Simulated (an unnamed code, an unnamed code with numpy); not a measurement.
# Calculated records

**Carriers in GaAs**

Symmetry: F-43m, No. 216, cubic system. Conventional cell: a = 5.665 Å, b = 5.665 Å, c = 5.665 Å, α = 90.00°, β = 90.00°, γ = 90.00°. As has 4 Ga at 2.45 Å nearest. Nearest to Ga lie 4 As at 2.45 Å. Farther neighbours are not listed.

```yaml
method: DFT r2SCAN, scalar-relativistic, plane waves, PAW; PAW set soft_1
program: the unnamed code and the unnamed code with numpy post-processing
settings_of_one_run: cutoff 500 eV, 8×8×8 k-mesh, fixed occupations, PAW set soft 1
cost: 7 runs, 35 s in all on 4 threads of Arm Neoverse V2, shared host (the runs of this entry)
notes: The valence top is 3-fold degenerate, so holes have several branches whose masses depend on direction. Spin–orbit coupling, left out here, would split a branch off, which lowers the hole density of states and the p-type Seebeck coefficient. Semilocal functionals usually give gaps that are too small, and light masses that are too light along with them. Spin–orbit coupling is left out, which can shift and split bands of the heavier elements.
gap: 0.970 eV, direct
valence_band_maximum: Γ
conduction_band_minimum: Γ
electron_masses_m: 0.0512, 0.0512, 0.0512
hole_masses_along_100_from_the_top_branch_down_m: 0.341, 0.341, 0.0507
hole_masses_along_111_from_the_top_branch_down_m: 0.794, 0.794, 0.0434
seebeck_coefficient_at_300_k_p_type_1e19_cm_minus3_x_y_z: 340, 340, 340 µV/K
```

GaAs has a direct gap of 0.97 eV at this level, from Γ to Γ, with conductivity masses of 0.051 mₑ (from the curvature) for electrons and 0.39 mₑ (thermal average) for holes. The conduction valley is nearly isotropic.

[Launcher and loader lines and one remark on files are left out of these logs.]

[Logs are printed without paths, hosts, clocks, repeated set-up lines and the standing remarks that a program may print on its own settings, such as how far it seeks lower states.]

[Hosts, paths, dates, database ids (printed as entryN), source tags and the programs' standing remarks are cut or masked in the printed files.]
